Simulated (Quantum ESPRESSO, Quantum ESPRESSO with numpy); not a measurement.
# Strain and the band edges of MgH2 (invented, CdI2 type), part 2 of 2

Aim: how do the band edges of MgH2 (invented, CdI2 type) move and split under small strains? The cell was relaxed beforehand at this level; its volume lies 23.4 % under that of the starting entry.

Quantum ESPRESSO 7.5; DFT LDA, scalar-relativistic, plane waves, GBRV ultrasoft pseudopotentials.

So far. Step 2 (Ground state): At this level the gap is 3.65 eV on the k-mesh of the self-consistent run, which can miss the band edges. Step 3 (Curvature at the band edges): The refined gap is 3.488 eV, 165 meV under the value on the ground-state mesh, which misses an extremum.

## Step 13: Strained cell: along z, +1 %

File bands.in:

```
&CONTROL
  verbosity = 'high'
  calculation   = 'bands'
  prefix        = 'x'
  outdir        = './tmp'
  pseudo_dir    = './pseudo'
/
&SYSTEM
  nbnd = 12
  ibrav       = 0
  nat         = 3
  ntyp        = 2
  ecutwfc     = 45.0
  ecutrho     = 270.0
  occupations = 'fixed'
/
&ELECTRONS
  diago_full_acc = .true.
  diago_thr_init = 1.0d-9
  conv_thr         = 1.0d-10
  mixing_beta      = 0.7
  electron_maxstep = 100
/
ATOMIC_SPECIES
 Mg     24.3050  Mg.upf
 H       1.0080  H.upf
CELL_PARAMETERS angstrom
     2.967122935    0.000000000    0.000000000
    -1.483561467    2.569603838    0.000000000
     0.000000000    0.000000000    4.225395723
ATOMIC_POSITIONS crystal
 Mg     0.000000000   0.000000000   0.000000000
 H      0.333333333   0.666666667   0.221505851
 H      0.666666667   0.333333333   0.778494149
K_POINTS crystal
 10
  -0.446057312  0.446057312  0.386753059 1
   0.000000000 -0.446057312  0.386753059 1
  -0.446057312  0.000000000 -0.386753059 1
   0.333333333  0.333333333  0.000000000 1
  -0.369112957  0.184922847  0.000012664 1
  -0.184190111 -0.184922847  0.000012664 1
  -0.369112957  0.184190111 -0.000012664 1
  -0.184190111  0.369112957 -0.000012664 1
  -0.184922847 -0.184190111 -0.000012664 1
   0.184922847 -0.369112957 -0.000012664 1
```

Launch:

```
$ OMP_NUM_THREADS=1 mpirun -n 4 pw.x -nk 4 -in bands.in > bands.out
```

Elapsed: 2 s, on 4 MPI ranks of Intel Xeon Platinum 8488C (Sapphire Rapids), shared host; peak memory 0.16 GiB; 6.7 s of CPU time.

From the highest filled level of the list; bands 1 to 6 are filled. Levels at the listed points:

```csv
k1,k2,k3,band 4 (eV),band 5 (eV),band 6 (eV),band 7 (eV),band 8 (eV),band 9 (eV)
-0.4461,0.4461,0.3868,-40.47,-2.578,-0.9921,3.539,5.306,11.6
0,-0.4461,0.3868,-40.47,-2.578,-0.9921,3.539,5.306,11.6
-0.4461,0,-0.3868,-40.47,-2.578,-0.9921,3.539,5.306,11.6
0.3333,0.3333,0,-40.5,-1.458,-1.458,4.164,7.582,7.582
-0.3691,0.1849,0,-40.47,-4.672,0,6.535,6.582,8.261
-0.1842,-0.1849,0,-40.47,-4.672,0,6.535,6.582,8.261
-0.3691,0.1842,0,-40.47,-4.672,0,6.535,6.582,8.261
-0.1842,0.3691,0,-40.47,-4.672,0,6.535,6.582,8.261
-0.1849,-0.1842,0,-40.47,-4.672,0,6.535,6.582,8.261
0.1849,-0.3691,0,-40.47,-4.672,0,6.535,6.582,8.261
```

## Step 14: Ground state of the strained cell: along z, -1 %

The cell differs from the one that the last finished run ended in (c 4.225 → 4.142 Å).

File relax.in:

```
&CONTROL
  calculation   = 'relax'
  prefix        = 'x'
  outdir        = './tmp'
  pseudo_dir    = './pseudo'
  tprnfor       = .true.
  tstress       = .true.
  forc_conv_thr = 1.5d-04
  etot_conv_thr = 1.0d-06
  nstep         = 40
/
&SYSTEM
  ibrav       = 0
  nat         = 3
  ntyp        = 2
  ecutwfc     = 45.0
  ecutrho     = 270.0
  occupations = 'fixed'
  nbnd        = 8
/
&ELECTRONS
  conv_thr         = 1.0d-10
  mixing_beta      = 0.7
  electron_maxstep = 100
/
&IONS
/
ATOMIC_SPECIES
 Mg     24.3050  Mg.upf
 H       1.0080  H.upf
CELL_PARAMETERS angstrom
     2.967122935    0.000000000    0.000000000
    -1.483561467    2.569603838    0.000000000
     0.000000000    0.000000000    4.141724521
ATOMIC_POSITIONS crystal
 Mg     0.000000000   0.000000000   0.000000000
 H      0.333333333   0.666666667   0.223590571
 H      0.666666667   0.333333333   0.776409429
K_POINTS automatic
 6 6 4 0 0 0
```

Launch:

```
$ OMP_NUM_THREADS=1 mpirun -n 4 pw.x -nk 4 -in relax.in > relax.out
```

Elapsed: 6.3 s, on 4 MPI ranks; peak memory 0.16 GiB; 24 s of CPU time.

## Step 15: Strained cell: along z, -1 %

Changes to bands.in since step 13:

```diff
@@ -29,7 +29,7 @@
     -1.483561467    2.569603838    0.000000000
-     0.000000000    0.000000000    4.225395723
+     0.000000000    0.000000000    4.141724521
 ATOMIC_POSITIONS crystal
  Mg     0.000000000   0.000000000   0.000000000
- H      0.333333333   0.666666667   0.221505851
- H      0.666666667   0.333333333   0.778494149
+ H      0.333333333   0.666666667   0.225628126
+ H      0.666666667   0.333333333   0.774371874
 K_POINTS crystal
```

Launch:

```
$ OMP_NUM_THREADS=1 mpirun -n 4 pw.x -nk 4 -in bands.in > bands.out
```

Wall time 2 s (4 MPI ranks); peak memory 0.16 GiB.

From the highest filled level of the list; bands 1 to 6 are filled. Levels at the listed points:

```
     k1       k2       k3  band 4 (eV)  band 5 (eV)  band 6 (eV)  band 7 (eV)  band 8 (eV)  band 9 (eV)
-0.4461   0.4461   0.3868       -40.54       -2.634       -1.079        3.436        5.203        11.58
      0  -0.4461   0.3868       -40.54       -2.634       -1.079        3.436        5.203        11.58
-0.4461        0  -0.3868       -40.54       -2.634       -1.079        3.436        5.203        11.58
 0.3333   0.3333        0       -40.57       -1.562       -1.562        4.011        7.643        7.643
-0.3691   0.1849        0       -40.54       -4.801            0        6.519        6.532        8.241
-0.1842  -0.1849        0       -40.54       -4.801            0        6.519        6.532        8.241
-0.3691   0.1842        0       -40.54       -4.801            0        6.519        6.532        8.241
-0.1842   0.3691        0       -40.54       -4.801            0        6.519        6.532        8.241
-0.1849  -0.1842        0       -40.54       -4.801            0        6.519        6.532        8.241
 0.1849  -0.3691        0       -40.54       -4.801            0        6.519        6.532        8.241
```

## Step 16: Deformation potentials

Levels of different cells share no zero. Differences between bands need none; single edges are taken against the potential at the nuclei and a deep semicore band.

This step: DFT LDA, scalar-relativistic, plane waves, GBRV ultrasoft pseudopotentials (Quantum ESPRESSO with numpy post-processing).

This step gave:

```yaml
modulus_for_uniform_scaling_voigt: 36.1 GPa
conduction_volume_potential: 1.341 eV, from the deepest semicore band
valence_volume_potential: 1.506 eV, from the deepest semicore band
longitudinal_constants: 121.6, 121.6, 17.2 GPa, along x, y and z of the run's Cartesian frame, ions relaxed
effective_acoustic_potentials: 2.99, 3.74 eV, electrons and holes, as the scattering model takes them: the volume part, with a shear part where a uniaxial potential or b and d were obtained; below cubic symmetry the r.m.s. over the strain directions that were run, each counted once
bulk_modulus: 14.5 GPa
volume_deformation_potential_of_the_gap: -0.165 eV, dE_gap/dlnV
pressure_coefficient_of_the_gap: -261.2 meV/GPa
```

Central differences at +-0.01; hydro per unit volume strain; mean over a degenerate set; potential at the nuclei: smooth potential under a Gaussian of 0.2 Å, mean over atoms; neither reference gives absolute potentials. Deformation, by row:

```
strain        band           point  kx (Å⁻¹)  ky (Å⁻¹)  kz (Å⁻¹)  dE/d(strain), from the electrostatic potential at the nuclei (eV)  the same from the deepest semicore band (eV)  lowest branch less the mean (eV)  highest branch less the mean (eV)
 hydro  conduction  (0,0.45,-0.39)    -0.945     0.545     0.581                                                              0.086                                         1.341                                 -                                  -
 hydro  conduction               K    -1.412         0         0                                                             -2.589                                        -1.334                                 -                                  -
 hydro     valence        Γ-K 0.55    -0.782     0.001         0                                                              0.251                                         1.506                                 -                                  -
    xx  conduction  (0,0.45,-0.39)    -0.945     0.545     0.581                                                             -3.303                                        -1.464                                 -                                  -
    xx  conduction  (0,0.45,-0.39)         0    -1.091     0.581                                                              4.483                                         6.322                                 -                                  -
    xx  conduction               K    -1.412         0         0                                                             -5.953                                        -4.114                                 -                                  -
    xx     valence        Γ-K 0.55    -0.782     0.001         0                                                              1.041                                          2.88                                 -                                  -
    xx     valence        Γ-K 0.55     -0.39    -0.677         0                                                              2.678                                         4.517                                 -                                  -
    xx     valence        Γ-K 0.55    -0.392    -0.676         0                                                              2.666                                         4.505                                 -                                  -
    zz  conduction  (0,0.45,-0.39)    -0.945     0.545     0.581                                                              1.675                                         1.762                                 -                                  -
    zz  conduction               K    -1.412         0         0                                                              4.141                                         4.228                                 -                                  -
    zz     valence        Γ-K 0.55    -0.782     0.001         0                                                             -3.497                                         -3.41                                 -                                  -
```

One per cent more volume, by uniform scaling, moves the gap of 3.49 eV by -2 meV.

## Step 17: Summary of results

```
modulus for uniform scaling (Voigt)     : 36.1 GPa
conduction volume potential             : 1.341 eV, from the deepest semicore band
valence volume potential                : 1.506 eV, from the deepest semicore band
longitudinal constants                  : 121.6, 121.6, 17.2 GPa, along x, y and z of the run's Cartesian frame, ions relaxed
effective acoustic potentials           : 2.99, 3.74 eV, electrons and holes, as the scattering model takes them: the volume part, with a shear part where a uniaxial potential or b and d were obtained; below cubic symmetry the r.m.s. over the strain directions that were run, each counted once
bulk modulus                            : 14.5 GPa
volume deformation potential of the gap : -0.165 eV, dE_gap/dlnV
pressure coefficient of the gap         : -261.2 meV/GPa
```

The gap changes by -0.17 eV per unit of uniform volume strain, and by -261 meV per GPa of hydrostatic pressure. The gap hardly moves with uniform scaling of the cell. Pressure strains the axes unevenly, the soft one most, so the pressure coefficient follows from the strain along each axis and is not the volume potential over the bulk modulus. Differences between bands need no reference. Shifts of a single edge depend on the reference, and neither one used here is absolute. The structure was built on a prototype and is not known to exist; its stability against other structures was not tested. Below cubic symmetry pressure strains the axes unequally, so the pressure coefficient is built from the potentials along the axes and differs from −a/B.

[Launcher and loader lines and one remark on files are left out of these logs.]

[Logs are printed without paths, hosts, clocks, repeated set-up lines and the standing remarks that a program may print on its own settings, such as how far it seeks lower states.]

[Hosts, paths, dates, database ids (printed as entryN), source tags and the programs' standing remarks are cut or masked in the printed files.]
